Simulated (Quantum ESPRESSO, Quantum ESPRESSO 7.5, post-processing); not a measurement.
## 1T-ZrSe2, 1 layer: vacuum convergence

Aim: how far one choice must go before the vacuum level and the energy of 1T-ZrSe2, 1 layer stand still, and what it costs.

Method: plane-wave DFT, PBE, SSSP efficiency pseudopotentials, in Quantum ESPRESSO 7.5.

Most raw output is cut from this account.

### Step 1. Set-up

The cell holds 3 atoms: 2 Se and 1 Zr. Cell: a = 3.800 Å, b = 3.800 Å, c = 27.463 Å, α = 90.0°, β = 90.0°, γ = 120.0°. It derives from ZrSe2. Vacuum lies along c.

Coordinates:

```cif
data_structure
_symmetry_space_group_name_H-M 'P 1'
_symmetry_Int_Tables_number 1
_cell_length_a 3.8000
_cell_length_b 3.8000
_cell_length_c 27.4633
_cell_angle_alpha 90.000
_cell_angle_beta 90.000
_cell_angle_gamma 120.000
_cell_volume 343.44
loop_
_atom_site_label
_atom_site_type_symbol
_atom_site_fract_x
_atom_site_fract_y
_atom_site_fract_z
_atom_site_occupancy
Se1 Se 0.66667 0.33333 0.43695 1
Zr2 Zr 0.00000 0.00000 0.50000 1
Se3 Se 0.33333 0.66667 0.56305 1
```

### Step 2. Self-consistent run: 24 Å of vacuum

The first run is the reference of the series.

File c0.in:

```
&control
  prefix = 'c0'
  outdir = './out'
  pseudo_dir = './pseudo'
  calculation = 'scf'
  tprnfor = .true.
/
&system
  ibrav = 0
  nat = 3
  ntyp = 2
  ecutwfc = 45
  ecutrho = 360
  occupations = 'smearing'
  smearing = 'fd'
  degauss = 0.004
/
&electrons
  conv_thr = 1e-07
  mixing_beta = 0.4
  electron_maxstep = 120
  mixing_mode = 'local-TF'
/
ATOMIC_SPECIES
  Se  78.9710  Se_pbe_v1.uspp.F.UPF
  Zr  91.2240  Zr_pbe_v1.uspp.F.UPF
CELL_PARAMETERS angstrom
  3.80000000000000 0.00000000000000 0.00000000000000
  -1.90000000000000 3.29089653438087 0.00000000000000
  0.00000000000000 0.00000000000000 27.46334616616166
ATOMIC_POSITIONS crystal
  Se  0.666666666667 0.333333333333 0.436946027166
  Zr  0.000000000000 0.000000000000 0.500000000000
  Se  0.333333333333 0.666666666667 0.563053972834
K_POINTS automatic
  6 6 1 0 0 0
```

Started as:

```console
$ OMP_NUM_THREADS=1 mpirun -n 4 pw.x -nk 2 -in c0.in > c0.out
```

Run time: 20 s. Hardware: 4 MPI ranks of AMD EPYC 9R45, shared host; peak memory 1.2 GiB.

This step gave:

```
free energy                          : -2539.3678 eV
energy at zero smearing              : -2539.3636 eV
Fermi energy                         : -2.513 eV
valence top, on the run's zero       : -2.565 eV
conduction bottom, on the run's zero : -2.428 eV
gap by band count                    : 0.1365 eV
```

The program's own clock; routines nest. Time by routine:

| routine | wall time (s) | calls |
| --- | --- | --- |
| PWSCF | 19.01 | 1 |
| electrons | 17.11 | 1 |
| sum_band | 5.77 | 15 |
| newd | 4.92 | 15 |
| c_bands | 3.07 | 15 |
| cegterg | 2.72 | 60 |
| mix_rho | 2.57 | 15 |
| h_psi | 2.22 | 206 |
| fftw | 2.08 | 5574 |
| vloc_psi | 1.86 | 206 |
| ffts | 1.76 | 1629 |
| init_run | 1.26 | 1 |
| v_of_rho | 1.11 | 15 |
| fft | 0.9 | 205 |

The run needed 14 iterations to bring the estimated error under 1e-07 Ry; the largest force on any atom, held or free, is 1.33 eV/Å.

### Step 3. Potential by pp.x

The vacuum level is read from the electrostatic potential (plot_num = 11), averaged over planes.

File c0.pot.in:

```
&inputpp
  prefix = 'c0'
  outdir = './out'
  filplot = 'c0.pot.dat'
  plot_num = 11
/
```

Started as:

```console
$ OMP_NUM_THREADS=1 mpirun -n 4 pp.x -in c0.pot.in > c0.pot.out
```

Elapsed: 1.8 s, on 4 MPI ranks; peak memory 0.25 GiB.

Numbers from this step:

| Property | Result |
| --- | --- |
| potential in the middle of the vacuum, over the valence top | 5.464 eV |

Electrostatic potential energy of an electron; zero at the highest filled level of the SCF mesh. The potential energy, planar mean by z:

| z (Å) | potential energy, planar mean (eV) |
| --- | --- |
| 0 | 5.46 |
| 1 | 5.46 |
| 2 | 5.46 |
| 3 | 5.46 |
| 4 | 5.46 |
| 5 | 5.46 |
| 6 | 5.46 |
| 7 | 5.46 |
| 8 | 5.46 |
| 9 | 5.46 |
| 10 | 5.37 |
| 11 | 3.45 |
| 12 | -10.8 |
| 13 | -4.83 |
| 14 | -15.7 |
| 15 | -6.23 |
| 16 | -2.53 |
| 17 | 5.08 |
| 18 | 5.45 |
| 19 | 5.46 |
| 20 | 5.46 |
| 21 | 5.46 |
| 22 | 5.46 |
| 23 | 5.46 |
| 24 | 5.46 |
| 25 | 5.46 |
| 26 | 5.46 |
| 27 | 5.46 |

Inside the slab this potential holds the local part of the pseudopotentials, which can be repulsive at the nuclei; only its value in the vacuum has a meaning of its own.

### Step 4. SCF with pw.x: 18 Å of vacuum

c2.in, as its differences from the input of step 2:

```diff
@@ -1,3 +1,3 @@
 &control
-  prefix = 'c0'
+  prefix = 'c2'
   outdir = './out'
@@ -29,7 +29,7 @@
   -1.90000000000000 3.29089653438087 0.00000000000000
-  0.00000000000000 0.00000000000000 27.46334616616166
+  0.00000000000000 0.00000000000000 21.46334616616166
 ATOMIC_POSITIONS crystal
-  Se  0.666666666667 0.333333333333 0.436946027166
+  Se  0.666666666667 0.333333333333 0.419319519441
   Zr  0.000000000000 0.000000000000 0.500000000000
-  Se  0.333333333333 0.666666666667 0.563053972834
+  Se  0.333333333333 0.666666666667 0.580680480559
 K_POINTS automatic
```

Started as:

```console
$ OMP_NUM_THREADS=1 mpirun -n 4 pw.x -nk 2 -in c2.in > c2.out
```

The job ended after 14 s (4 MPI ranks; peak memory 0.98 GiB).

Read from the output:

```
Fermi energy                         : -1.701 eV
valence top, on the run's zero       : -1.754 eV
conduction bottom, on the run's zero : -1.617 eV
gap by band count                    : 0.1366 eV
```

The program's own clock; routines nest. Time by routine:

| routine | wall time (s) | calls |
| --- | --- | --- |
| PWSCF | 13.6 | 1 |
| electrons | 12.03 | 1 |
| sum_band | 4.2 | 14 |
| newd | 3.54 | 14 |
| c_bands | 2.06 | 14 |
| cegterg | 1.82 | 56 |
| mix_rho | 1.61 | 14 |
| h_psi | 1.44 | 198 |
| fftw | 1.3 | 5304 |
| vloc_psi | 1.18 | 198 |
| ffts | 1.16 | 1494 |
| init_run | 1.05 | 1 |
| v_of_rho | 0.85 | 14 |
| fft | 0.5 | 192 |

### Step 5. Electrostatic potential

File c2.pot.in:

```
&inputpp
  prefix = 'c2'
  outdir = './out'
  filplot = 'c2.pot.dat'
  plot_num = 11
/
```

Started as:

```console
$ OMP_NUM_THREADS=1 mpirun -n 4 pp.x -in c2.pot.in > c2.pot.out
```

Wall time 1.4 s (4 MPI ranks); peak memory 0.2 GiB.

Counted from each run's own zero (the valence top), the vacuum level differs from the first run's by -1 meV.

### Step 6. SCF with pw.x: 14 Å of vacuum

c4.in, as its differences from the input of step 4:

```diff
@@ -1,3 +1,3 @@
 &control
-  prefix = 'c2'
+  prefix = 'c4'
   outdir = './out'
@@ -29,7 +29,7 @@
   -1.90000000000000 3.29089653438087 0.00000000000000
-  0.00000000000000 0.00000000000000 21.46334616616166
+  0.00000000000000 0.00000000000000 17.46334616616166
 ATOMIC_POSITIONS crystal
-  Se  0.666666666667 0.333333333333 0.419319519441
+  Se  0.666666666667 0.333333333333 0.400839560380
   Zr  0.000000000000 0.000000000000 0.500000000000
-  Se  0.333333333333 0.666666666667 0.580680480559
+  Se  0.333333333333 0.666666666667 0.599160439620
 K_POINTS automatic
```

Started as:

```console
$ OMP_NUM_THREADS=1 mpirun -n 4 pw.x -nk 2 -in c4.in > c4.out
```

It took 11 s on 4 MPI ranks; peak memory 0.74 GiB; 41 s of CPU time.

Read from the output:

```
Fermi energy                         : -0.8523 eV
valence top, on the run's zero       : -0.9045 eV
conduction bottom, on the run's zero : -0.7681 eV
gap by band count                    : 0.1363 eV
```

The program's own clock; routines nest. Time by routine:

| routine | wall time (s) | calls |
| --- | --- | --- |
| PWSCF | 9.89 | 1 |
| electrons | 8.44 | 1 |
| sum_band | 3.06 | 13 |
| newd | 2.59 | 13 |
| c_bands | 1.46 | 13 |
| cegterg | 1.23 | 52 |
| init_run | 1.02 | 1 |
| h_psi | 0.98 | 186 |
| mix_rho | 0.94 | 13 |
| fftw | 0.9 | 4896 |
| vloc_psi | 0.8 | 186 |
| ffts | 0.79 | 1249 |
| v_of_rho | 0.59 | 13 |
| fft | 0.48 | 179 |

### Step 7. Electrostatic potential

File c4.pot.in:

```
&inputpp
  prefix = 'c4'
  outdir = './out'
  filplot = 'c4.pot.dat'
  plot_num = 11
/
```

Started as:

```console
$ OMP_NUM_THREADS=1 mpirun -n 4 pp.x -in c4.pot.in > c4.pot.out
```

Elapsed: 1.4 s, on 4 MPI ranks; peak memory 0.17 GiB; 4.9 s of CPU time.

Counted from each run's own zero (the valence top), the vacuum level differs from the first run's by -1 meV.

### Step 8. Self-consistent run: 12 Å of vacuum

c6.in, as its differences from the input of step 6:

```diff
@@ -1,3 +1,3 @@
 &control
-  prefix = 'c4'
+  prefix = 'c6'
   outdir = './out'
@@ -29,7 +29,7 @@
   -1.90000000000000 3.29089653438087 0.00000000000000
-  0.00000000000000 0.00000000000000 17.46334616616166
+  0.00000000000000 0.00000000000000 15.46334616616166
 ATOMIC_POSITIONS crystal
-  Se  0.666666666667 0.333333333333 0.400839560380
+  Se  0.666666666667 0.333333333333 0.388014336323
   Zr  0.000000000000 0.000000000000 0.500000000000
-  Se  0.333333333333 0.666666666667 0.599160439620
+  Se  0.333333333333 0.666666666667 0.611985663677
 K_POINTS automatic
```

Started as:

```console
$ OMP_NUM_THREADS=1 mpirun -n 4 pw.x -nk 2 -in c6.in > c6.out
```

It took 8.9 s on 4 MPI ranks; peak memory 0.55 GiB.

This step gave:

| Property | Result |
| --- | --- |
| Fermi energy | -0.2622 eV |
| valence top, on the run's zero | -0.3143 eV |
| conduction bottom, on the run's zero | -0.1782 eV |
| gap by band count | 0.1361 eV |

The program's own clock; routines nest. Time by routine:

| routine | wall time (s) | calls |
| --- | --- | --- |
| PWSCF | 8.19 | 1 |
| electrons | 6.95 | 1 |
| sum_band | 2.49 | 12 |
| newd | 2.09 | 12 |
| c_bands | 1.31 | 12 |
| cegterg | 1.16 | 48 |
| h_psi | 0.94 | 174 |
| fftw | 0.88 | 4630 |
| init_run | 0.86 | 1 |
| vloc_psi | 0.79 | 174 |
| mix_rho | 0.72 | 12 |
| ffts | 0.57 | 1024 |
| fft | 0.53 | 166 |
| v_of_rho | 0.51 | 12 |

### Step 9. Electrostatic potential

File c6.pot.in:

```
&inputpp
  prefix = 'c6'
  outdir = './out'
  filplot = 'c6.pot.dat'
  plot_num = 11
/
```

Started as:

```console
$ OMP_NUM_THREADS=1 mpirun -n 4 pp.x -in c6.pot.in > c6.pot.out
```

It took 1.5 s on 4 MPI ranks; peak memory 0.16 GiB; 5 s of CPU time.

Counted from each run's own zero (the valence top), the vacuum level differs from the first run's by -0 meV.

### Step 10. Self-consistent run: 10 Å of vacuum

c8.in, as its differences from the input of step 8:

```diff
@@ -1,3 +1,3 @@
 &control
-  prefix = 'c6'
+  prefix = 'c8'
   outdir = './out'
@@ -29,7 +29,7 @@
   -1.90000000000000 3.29089653438087 0.00000000000000
-  0.00000000000000 0.00000000000000 15.46334616616166
+  0.00000000000000 0.00000000000000 13.46334616616166
 ATOMIC_POSITIONS crystal
-  Se  0.666666666667 0.333333333333 0.388014336323
+  Se  0.666666666667 0.333333333333 0.371378700235
   Zr  0.000000000000 0.000000000000 0.500000000000
-  Se  0.333333333333 0.666666666667 0.611985663677
+  Se  0.333333333333 0.666666666667 0.628621299765
 K_POINTS automatic
```

Started as:

```console
$ OMP_NUM_THREADS=1 mpirun -n 4 pw.x -nk 2 -in c8.in > c8.out
```

Run time: 8.1 s. Hardware: 4 MPI ranks; peak memory 0.68 GiB; 32 s of CPU time.

This step gave:

```
free energy                          : -2539.3677 eV
energy at zero smearing              : -2539.3635 eV
Fermi energy                         : 0.5032 eV
valence top, on the run's zero       : 0.4510 eV
conduction bottom, on the run's zero : 0.5873 eV
gap by band count                    : 0.1363 eV
```

The program's own clock; routines nest. Time by routine:

| routine | wall time (s) | calls |
| --- | --- | --- |
| PWSCF | 7.45 | 1 |
| electrons | 6.12 | 1 |
| sum_band | 2.2 | 12 |
| newd | 1.88 | 12 |
| c_bands | 1.19 | 12 |
| cegterg | 1.04 | 48 |
| init_run | 0.97 | 1 |
| h_psi | 0.84 | 189 |
| fftw | 0.8 | 4714 |
| vloc_psi | 0.72 | 189 |
| ffts | 0.66 | 928 |
| mix_rho | 0.56 | 12 |
| fft | 0.46 | 166 |
| v_of_rho | 0.45 | 12 |

### Step 11. Electrostatic potential

File c8.pot.in:

```
&inputpp
  prefix = 'c8'
  outdir = './out'
  filplot = 'c8.pot.dat'
  plot_num = 11
/
```

Started as:

```console
$ OMP_NUM_THREADS=1 mpirun -n 4 pp.x -in c8.pot.in > c8.pot.out
```

The job ended after 1.4 s (4 MPI ranks; peak memory 0.14 GiB; 4.7 s of CPU time).

Read from the output:

| Quantity | Value |
| --- | --- |
| potential in the middle of the vacuum, over the valence top | 5.463 eV |

Counted from each run's own zero (the valence top), the vacuum level differs from the first run's by -1 meV.

### Step 12. Self-consistent run: 8 Å of vacuum

c10.in, as its differences from the input of step 10:

```diff
@@ -1,3 +1,3 @@
 &control
-  prefix = 'c8'
+  prefix = 'c10'
   outdir = './out'
@@ -29,7 +29,7 @@
   -1.90000000000000 3.29089653438087 0.00000000000000
-  0.00000000000000 0.00000000000000 13.46334616616166
+  0.00000000000000 0.00000000000000 11.46334616616166
 ATOMIC_POSITIONS crystal
-  Se  0.666666666667 0.333333333333 0.371378700235
+  Se  0.666666666667 0.333333333333 0.348938254330
   Zr  0.000000000000 0.000000000000 0.500000000000
-  Se  0.333333333333 0.666666666667 0.628621299765
+  Se  0.333333333333 0.666666666667 0.651061745670
 K_POINTS automatic
```

Started as:

```console
$ OMP_NUM_THREADS=1 mpirun -n 4 pw.x -nk 2 -in c10.in > c10.out
```

Run time: 6.8 s. Hardware: 4 MPI ranks; peak memory 0.46 GiB; 26 s of CPU time.

This step gave:

| Quantity | Value |
| --- | --- |
| free energy | -2539.3670 eV |
| energy at zero smearing | -2539.3628 eV |
| Fermi energy | 1.537 eV |
| valence top, on the run's zero | 1.485 eV |
| conduction bottom, on the run's zero | 1.621 eV |
| gap by band count | 0.1364 eV |

The program's own clock; routines nest. Time by routine:

| routine | wall time (s) | calls |
| --- | --- | --- |
| PWSCF | 6.15 | 1 |
| electrons | 5.1 | 1 |
| sum_band | 1.9 | 12 |
| newd | 1.58 | 12 |
| c_bands | 0.95 | 12 |
| cegterg | 0.83 | 48 |
| init_run | 0.72 | 1 |
| h_psi | 0.66 | 184 |
| fftw | 0.62 | 4598 |
| vloc_psi | 0.56 | 184 |
| ffts | 0.49 | 820 |
| mix_rho | 0.41 | 12 |
| v_of_rho | 0.4 | 12 |
| potinit | 0.3 | 1 |

### Step 13. Potential by pp.x

File c10.pot.in:

```
&inputpp
  prefix = 'c10'
  outdir = './out'
  filplot = 'c10.pot.dat'
  plot_num = 11
/
```

Started as:

```console
$ OMP_NUM_THREADS=1 mpirun -n 4 pp.x -in c10.pot.in > c10.pot.out
```

The job ended after 1.2 s (4 MPI ranks; peak memory 0.14 GiB).

This step gave:

| Property | Result |
| --- | --- |
| potential in the middle of the vacuum, over the valence top | 5.458 eV |

Counted from each run's own zero (the valence top), the vacuum level differs from the first run's by -7 meV.

### Step 14. The series side by side

All levels:

| level | vacuum level over the valence top (eV) | its change from the first (meV) | energy from the first (meV an atom) | SCF iterations | wall time (s) | peak memory (GiB) | CPU time (s) |
| --- | --- | --- | --- | --- | --- | --- | --- |
| 24 Å of vacuum | 5.464 | 0 | 0 | 14 | 19.73 | 1.22 | 77.89 |
| 18 Å of vacuum | 5.464 | -0.8606 | -4.76e-4 | 13 | 14.29 | 0.98 | 56.25 |
| 14 Å of vacuum | 5.464 | -0.6581 | -3.63e-4 | 12 | 10.59 | 0.74 | 41.42 |
| 12 Å of vacuum | 5.464 | -0.2789 | 0.003107 | 11 | 8.87 | 0.55 | 34.62 |
| 10 Å of vacuum | 5.463 | -1.069 | 0.02166 | 11 | 8.13 | 0.68 | 31.64 |
| 8 Å of vacuum | 5.458 | -6.676 | 0.2631 | 11 | 6.84 | 0.46 | 26.47 |

### Step 15. What came out

```json
{
 "vacuum level over the valence top, 24 Å of vacuum": "5.464 eV",
 "cheapest step of the main series that, with all steps before it, keeps the vacuum level within 20 meV of the first": "8 Å of vacuum: -7 meV, 26 s of CPU time against 78 s",
 "setting with the largest shift of the level": "8 Å of vacuum: -7 meV"
}
```

In words: The cheapest step of the main series that, with all steps before it, keeps the vacuum level within 20 meV of the first is 8 Å of vacuum: -7 meV, 26 s of CPU time against 78 s. Over the series the energy moves by up to 0.263 meV an atom and the vacuum level by up to 7 meV. The level is read in the middle of the vacuum, where a short gap still holds the tails of both faces. The times come from a shared host and are rough. Peak memory is sampled during the run and can miss the peak. The geometry is as built, not relaxed.

[Logs are printed without paths, hosts, clocks, repeated set-up lines and the standing remarks that a program may print on its own settings, such as how far it seeks lower states.]

[Hosts, paths, dates, database ids (printed as entryN), source tags and the programs' standing remarks are cut or masked in the printed files.]

[Maps of the electrostatic potential energy from the unnamed code leave out the sawtooth potential of an applied field or a dipole correction, so their vacuum need not be flat; planar profiles and work functions include it.]
